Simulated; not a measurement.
# Barriers and T(E) in SiC/MoS2/Cd, part 3 of 5

Aim: where the metal's Fermi level sits in the semiconductor's gap in SiC/MoS2/Cd, and what the stack passes. The semiconductor is SiC zinc blende(111), undoped, with its far face capped by hydrogen, and the metal is Cd hcp(0001), with MoS2 3R layers between them (two layers in the relaxed core). After relaxation the nearest pair at the metal is Cd–S at 2.92 Å, along the normal. The common net has a side of 3.097 Å, which strains the semiconductor by +0.0 %, the layer between by -2.3 % and the metal by +2.2 %, against typed lattice constants near PBE's. The first steps treat the bulk crystals alone.

PBE+D3(BJ) DFT, plane waves, PAW files (the session's first sound run).

So far. Step 4 (Relaxing the interfaces): The largest force component on a free atom ends at 0.025 eV/Å. At one or more of this run's solves the program warned of density in the dipole ramp over its bound, where dipole, forces and levels can be off.

### 5. T(E) from the semiconductor into the metal, atomic planes in the barrier 3, gap between the electrodes 8.39 Å

This step: PBE DFT, plane waves, PAW files; ballistic transmission by layer matching between semi-infinite leads.

System of this step: SiC/MoS2/Cd. The cell holds 30 atoms: 7 C, 7 Si, 2 S, 1 Mo, 12 Cd and 1 H. Cell: a = 3.097 Å, b = 3.097 Å, c = 67.147 Å, α = 90.0°, β = 90.0°, γ = 120.0°. Regions: left electrode, 14 atoms (7 C and 7 Si); barrier, 3 atoms (2 S and 1 Mo); right electrode, 12 atoms (12 Cd). Vacuum lies along c.

The semiconductor is one lead and the metal the other. The lead's open channels mark its band edges against the Fermi level.

File input.yaml:

```yaml
crystal:
  lattice:
    - [3.097, 0.0, 0.0]
    - [-1.5485, 2.6820806755, 0.0]
    - [0.0, 0.0, 67.1474810537]
  atoms:
    - { symbol: C, position: [0.66666667, 0.33333333, 0.1206299905] }
    - { symbol: Si, position: [0.0, 0.0, 0.1299025413] }
    - { symbol: C, position: [0.0, 0.0, 0.1579710229] }
    - { symbol: Si, position: [0.33333333, 0.66666667, 0.1672435737] }
    - { symbol: C, position: [0.33333333, 0.66666667, 0.1953120553] }
    - { symbol: Si, position: [0.66666667, 0.33333333, 0.2045846061] }
    - { symbol: C, position: [0.66666667, 0.33333333, 0.2326530877] }
    - { symbol: Si, position: [0.0, 0.0, 0.2419256386] }
    - { symbol: C, position: [0.0, 0.0, 0.2699941202] }
    - { symbol: Si, position: [0.33333333, 0.66666667, 0.279266671] }
    - { symbol: C, position: [0.33333333, 0.66666667, 0.3073351526] }
    - { symbol: Si, position: [0.66666667, 0.33333333, 0.3166077034] }
    - { symbol: C, position: [0.66666667, 0.33333333, 0.3450498642] }
    - { symbol: Si, position: [0.0, 0.0, 0.3535927061] }
    - { symbol: S, position: [0.0, 0.0, 0.386727105] }
    - { symbol: Mo, position: [0.66666667, 0.33333333, 0.411403959] }
    - { symbol: S, position: [0.0, 0.0, 0.43506214] }
    - { symbol: Cd, position: [0.0, 0.0, 0.4785393583] }
    - { symbol: Cd, position: [0.66666667, 0.33333333, 0.5179134346] }
    - { symbol: Cd, position: [0.0, 0.0, 0.5557694544] }
    - { symbol: Cd, position: [0.66666667, 0.33333333, 0.5935452773] }
    - { symbol: Cd, position: [0.0, 0.0, 0.6313211001] }
    - { symbol: Cd, position: [0.66666667, 0.33333333, 0.669096923] }
    - { symbol: Cd, position: [0.0, 0.0, 0.7068727458] }
    - { symbol: Cd, position: [0.66666667, 0.33333333, 0.7446485687] }
    - { symbol: Cd, position: [0.0, 0.0, 0.7824243915] }
    - { symbol: Cd, position: [0.66666667, 0.33333333, 0.8202002144] }
    - { symbol: Cd, position: [0.0, 0.0, 0.8579760372] }
    - { symbol: Cd, position: [0.66666667, 0.33333333, 0.8957518601] }
    - { symbol: H, position: [0.66666667, 0.33333333, 0.1042481399] }
kpoints:
  mp_grid: { grid: [12, 12, 1] }
scf:
  occupations: { method: fermi_dirac, width: 0.1 }
  max_iter: 150
hamiltonian:
  xc: pbe
efield:
  axis: 3
  dipole_correction: true
output:
  transmission:
    kmesh: [18, 18]
    e_range: [-2.5, 2.5]
    de: 0.05
    leads: [[5, 7], [23, 25]]
  dos: { projected: true, e_range: [-6, 5], de: 0.05 }
  write_potential: true
  write_density: true
  volumetric_format: npy
  elf: true
```

Launch:

```bash
> dft run input.yaml --threads 4 --pin off --max-ram 16384MiB --backend cpu --events-out ev --progress --plain --runs-dir out
```

Numbers of over 12 decimals in the logs are rounded to 6 here.

Output:

```text
[...]
Crystal: 30 atoms, lattice volume = 557.754 Å³
Basis set: ecut = 420 eV, 10857 PW (Γ)
Bands: 194, of which v1, the nominal top of the filled ones, is band 162 counted from 1 (161 counted from 0)
Symmetry: 6 space group operations
[...]
k-points: 19 of 144 (time reversal used)
[...]
SCF iter   1: F=—  HF=-112040.951604 eV  |F-HF|=—  |Δ(HF+E_count)|=         —  Δρ=7.37e-3  dr2=8.77e1  ethr=1.77e-3  p=-0.047 e·Å  D=-1.53e-2 V/Å  ΔV_dip=1.03 eV  dr2_dipole=7.90e1  V_vac-E_F(+/−)=3.64/2.64 eV  ⟨swp⟩=7.2  Hψ=15292  notcnv=0  defer=118
[...]
SCF iter  20: F=-112040.612578 eV  HF=-112040.612578 eV  |F-HF|=1.27e-8  |Δ(HF+E_count)|=   1.65e-8  Δρ=6.82e-7  dr2=1.54e-8  ethr=3.10e-11  p=-0.055 e·Å  D=-1.78e-2 V/Å  ΔV_dip=1.19 eV  dr2_dipole=1.79e-9  V_vac-E_F(+/−)=3.95/2.79 eV  ⟨swp⟩=13.4  Hψ=12410  notcnv=0
[...]
SCF 1 converged in 20 iterations: F = -112040.612578 eV  dr2 = 1.54e-8
[...]
transmission: 182 of 1813 steps passed
transmission: 370 of 1813 steps passed
[...]
transmission: 1813 of 1813 steps passed
WARN: The output density's exchange-correlation potential varies sharply where the density is thin. Do not read a vacuum level from v_tot or v_xc, or from such a field of the output density. On a cell that repeats whose density bears no net charge and no dipole along the vacuum's axis use v_es (v_loc + v_h of the components); under efield.dipole_correction with no amplitude use v_es + v_field, which holds any externa [...]
SCF converged after 20 iterations
Free energy (F): -112040.612578 eV
[...]
Internal energy: -112040.373474 eV  (E = F + TS)
E sigma→0 (E₀):  -112040.493026 eV
Entropy (-TS):   -0.239104 eV (-7.970 meV/atom)
Fermi energy:    10.339556 eV
Dipole field:    D = -0.017822 V/Å  (p = -0.054933 e·Å, saw-weighted, corrected)
Work function:   Φ+ = 3.9512 eV (in doubt: plateau slope 2.2e-1 eV/Å)   Φ− = 2.7862 eV
[...]
Vacuum region:   at the solve's end the planar-averaged density reaches 2.08e-3 e/Å³ inside the ramp window [0.9351, 0.0649] (bound 1e-5 e/Å³)
[...]
--- Band table (eV; the first three rows and the last of 19) ---
  k-point 0: bands = [... 158 lower, 8.6544, 8.9331, 8.9331, 9.0255, 10.0348, 11.0296, 11.0296, 11.1637, ... 28 higher]
  k-point 1: bands = [... 158 lower, 8.5053, 8.5787, 8.8575, 9.1130, 10.1582, 10.8183, 11.0501, 11.2648, ... 28 higher]
  k-point 2: bands = [... 158 lower, 8.3293, 8.6339, 8.6739, 9.3864, 10.3467, 10.6169, 10.9842, 11.3747, ... 28 higher]
  k-point 18: bands = [... 158 lower, 10.2256, 10.4054, 10.4215, 10.4627, 10.5317, 10.6077, 10.8635, 10.8775, ... 28 higher]
--- Transmission ---
  basis      : 73 plane waves across, 49 finite elements along
  points     : 37, standing for a mesh of 18 x 18
  energies   : 101 from -2.500000 to 2.500000 eV about the Fermi level, 0.050000 eV apart; the leads are filled to 0.000000 eV, and channels, transmission and decay are at 0.000000 eV
  crystal 0  : C1Si1, at the sites [5, 7], period 2.5074 Å, over 15.04 Å; its Hamiltonian steps by up to 134.9 meV: too much for a lead, lay more layers or, if its atoms are ordered, name the step of that order
    offset         : up to 0.0000 Å between an atom of the period and one for which it stands
    channels       : 2.777778e-2 a spin
    conductance    : none, the energies end too early or step too widely for 300 K: set another output.transmission.e_range or a lower de, or, where they end at an eighth of basis.ecutwfc, a higher one
    slowest decay  : 0.0860 /Å at (0.4444, 0.0556)
  crystal 1  : Cd2, at the sites [23, 25], period 5.0731 Å, over 27.90 Å; its Hamiltonian steps by up to 9.0 meV
[...]
channels       : 8.734568e-1 a spin
[...]
slowest decay  : 0.0072 /Å at (0.1667, 0.1667)
  junction   : crystal 0 to crystal 1, 16.88 to 42.96 Å
    transmission   : 6.778783e-4 a spin
[...]
```

The job ended after 1.9 min (4 threads of Intel Xeon 6975P-C (Granite Rapids), shared host; peak memory 3.8 GiB; 7.1 min of CPU time).

In the SCF lines HF is the Harris–Foulkes energy and dr2 the Hartree energy of the density residual, in eV; the loop may stop once dr2 is under the threshold and the program's other checks hold. Hψ counts applications of the Hamiltonian.

Numbers from this step:

| Item | Value |
| --- | --- |
| free energy | -112040.6126 eV |
| Fermi energy | 10.34 eV |
| level to which the leads are filled | 0 eV from the Fermi level |
| transmission at the Fermi level (a spin, zone mean) | 6.78e-4 |
| channels of the lower lead | 0.02778 |
| channels of the upper lead | 0.8735 |
| potential step in the lower lead | 134.9 meV |
| potential step in the upper lead | 9 meV |

One spin. Transmission, zone mean against energy, zero at the Fermi level:

```csv
energy (eV),"transmission, zone mean"
-2.400,0.0573
-2.200,0.00815
-2.000,0.00111
-1.800,1.1e-4
-1.600,2.5e-6
-1.400,0
-1.200,0
-1.000,0
-0.800,0
-0.600,0
-0.400,0
-0.200,0
0.000,6.8e-4
0.200,0.00403
0.400,0.0127
0.600,0.0466
0.650,0.0501
0.800,0.0348
1.000,0.0252
1.200,0.0846
1.400,0.140
1.550,0.167
1.600,0.160
1.800,0.122
2.000,0.215
2.150,0.278
2.200,0.265
2.400,0.230
```

One spin. Table of open channels, zone mean by energy, zero at the Fermi level:

```csv
energy (eV),lower lead,upper lead
-2.400,0.917,0.944
-2.200,0.657,0.926
-2.000,0.472,0.907
-1.800,0.324,0.963
-1.600,0.157,0.944
-1.400,0,0.873
-1.200,0,0.873
-1.000,0,0.948
-0.800,0,0.849
-0.600,0,0.830
-0.400,0,0.867
-0.200,0,0.948
0.000,0.0278,0.873
0.200,0.0648,1.04
0.400,0.120,1.06
0.600,0.139,1.16
0.800,0.213,1.29
1.000,0.269,1.37
1.200,0.306,1.48
1.400,0.343,1.43
1.600,0.472,1.47
1.800,0.528,1.43
2.000,0.602,1.54
2.200,0.639,1.45
2.400,0.769,1.61
```

Transmission over k1 and k2. At 0.0000 eV from the Fermi level.

Values in units of 1e-2, 12 rows by 16 columns, each cell a mean:
```
0.1 0.6 0.0 0.0 0.0 0.0 0.0 0.0 0.7 0.0 0.0 0.0 0.0 0.0 0.0 0.0
0.0 0.0 0.0 0.0 0.0 0.0 0.0 0.0 0.0 0.0 0.0 0.0 0.0 0.0 0.0 0.0
0.0 0.0 0.0 0.0 0.0 0.0 0.0 0.0 0.0 0.0 0.0 0.0 0.0 0.0 0.0 0.0
0.0 0.0 0.0 0.0 0.0 0.0 0.0 0.0 0.0 0.0 0.0 0.0 0.0 0.0 0.0 0.0
0.0 0.0 0.0 0.0 0.0 0.0 0.0 0.0 0.0 0.0 0.0 0.0 0.0 0.0 0.0 0.0
3.1 0.6 0.0 0.0 0.0 0.0 0.0 0.0 0.0 0.0 0.0 0.0 0.0 0.0 0.0 0.7
0.0 0.0 0.0 0.0 0.0 0.0 0.0 0.0 0.0 0.0 0.0 0.0 0.0 0.0 0.0 0.0
0.0 0.0 0.0 0.0 0.0 0.0 0.0 0.0 0.0 0.0 0.0 0.0 0.0 0.0 0.0 0.0
0.0 0.0 0.0 0.0 0.0 0.0 0.0 0.0 0.0 0.0 0.0 0.0 0.0 0.0 0.0 0.0
0.0 0.0 0.0 0.0 0.0 0.0 0.0 0.0 0.0 0.0 0.0 0.0 0.0 0.0 0.0 0.0
0.0 0.0 0.0 0.0 0.0 0.0 0.0 0.0 0.3 0.0 0.0 0.0 0.0 0.0 0.0 0.3
3.0 0.0 0.0 0.0 0.0 0.0 0.0 0.0 3.3 0.0 0.0 0.0 0.0 0.0 0.0 0.3
```
Columns: k1 (b1) from -0.5 to 0.444; rows upwards: k2 (b2) from -0.5 to 0.444.

Projected DOS an atom over height of the atomic layer and energy from the Fermi level. Layers: H C Si C Si C Si C Si C Si C Si C Si S Mo S Cd Cd Cd Cd Cd Cd Cd Cd Cd Cd Cd Cd; projections on atoms miss part of the total, and the computed bands can run out at the top of the range; a column is the mean of 2 neighbouring layers, the last of those left over.

Ten even steps from '0' (0.00 states/eV) to '9' (1.32 states/eV), each cell a mean:
```
121122211000000
122222210000000
122221221000000
112222232000000
111111122000000
001111126000000
000001127000000
000000029111111
000000039111111
000000024111111
000000013000000
000000001110001
000000001111111
111100001111111
122221005111111
233332115111111
243343227111112
243444335111111
243434436111111
234344446111111
222223336111111
222223433111111
```
Columns: height of the atomic layer (Å) from 7.55 to 58.9 (not evenly spaced); rows upwards: energy from the Fermi level (eV) from -6 to 5.

ELF in the ca plane at fractional y = 0.333, with atoms of C and Si and Mo and Cd and H within 0.2 Å of it. It is the smooth field of the valence electrons, not physical close to the nuclei.

Values in units of 1e-1, 5 rows by 16 columns, each cell a mean:
```
0.0 0.0 0.0 0.0 0.0 1.6 7.5 7.3 7.7 2.7 2.7 2.8 2.6 5.6 5.1 7.1
0.0 0.0 0.0 0.0 0.0 3.5 9.7 8.3 3.9 2.3 0.4 0.7 1.6 2.5 6.4 4.3
0.0 0.0 0.0 0.0 0.0 1.7 7.6 7.3 7.6 2.6 2.6 2.7 2.6 5.5 5.1 7.0
0.0 0.0 0.0 0.0 0.0 0.1 0.9 2.5 5.9 3.5 7.2 6.3 4.1 7.0 2.6 4.4
0.0 0.0 0.0 0.0 0.0 0.1 0.7 2.4 5.8 3.5 7.2 6.4 4.1 7.0 2.5 4.3
```
Columns run along c (16.0 Å, from fractional 0.00 to 0.24 of the cell), rows up along a (3.1 Å). Atoms in or near the plane, at fractional coordinates: C at (0.12, 0.67), Si at (0.20, 0.67), C at (0.23, 0.67), H at (0.10, 0.67).

Valence density in the ca plane at fractional y = 0.333, with atoms of C and Si and Mo and Cd and H within 0.2 Å of it. It is the smooth field of the valence electrons, not physical close to the nuclei.

Ten steps, logarithmic in the rise over the least value, from '0' (0 e/Å³) to '9' (22 e/Å³), each cell a mean:
```
23321000111234532211000001110001355310011110
34432000011256763110000000000013788621000000
44432000001367764100000000000014899731000000
34431000011256653110000000000013688521000000
23321000111234432211000001111001344210011110
11211111222211112222100012321000111100122211
01111111222211112222100012331000010000123321
11221111222212222222100012221000111100122211
```
Columns run along c (16.0 Å, from fractional 0.34 to 0.58 of the cell), rows up along a (3.1 Å). Atoms in or near the plane, at fractional coordinates: C at (0.35, 0.67), Mo at (0.41, 0.67), Cd at (0.52, 0.67).

Electrostatic potential energy in the ca plane at fractional y = 0.333, with atoms of C and Si and Mo and Cd and H within 0.2 Å of it. With pseudopotentials it is smooth inside the atoms' cores, unlike the true potential.

Ten even steps from '0' (-43 eV) to '9' (14 eV), each cell a mean:
```
99999999999999999999987889999998999875578987
99999999999999999986731389999999999730037721
99999999999999999961410179999999999720016500
99999999999999999987741489999999999841037731
99999999999999999999988889999988999976678988
99999999999999999999998878999877899988899998
99999999999999999999998777898877899999999998
99999999999999999999998888999888899988899998
```
Columns run along c (16.0 Å, from fractional 0.00 to 0.24 of the cell; values clipped at the 3rd and 97th percentile), rows up along a (3.1 Å). Atoms in or near the plane, at fractional coordinates: C at (0.12, 0.67), Si at (0.20, 0.67), C at (0.23, 0.67), H at (0.10, 0.67).

The semiconductor's channels close between -1.45 and -0.10 eV. In the worse lead the potential repeats within 135 meV, which the program flags as too much for a lead, so a field runs through the lead, as a polar stacking gives, or the lead is short. At one or more of this run's solves the program warned of density in the dipole ramp over its bound, where dipole, forces and levels can be off.

(Continued in part 4 of 5.)

[Logs are printed without paths, hosts, clocks, repeated set-up lines and the standing remarks that a program may print on its own settings, such as how far it seeks lower states.]

[Hosts, paths, dates, database ids (printed as entryN), source tags and the programs' standing remarks are cut or masked in the printed files.]
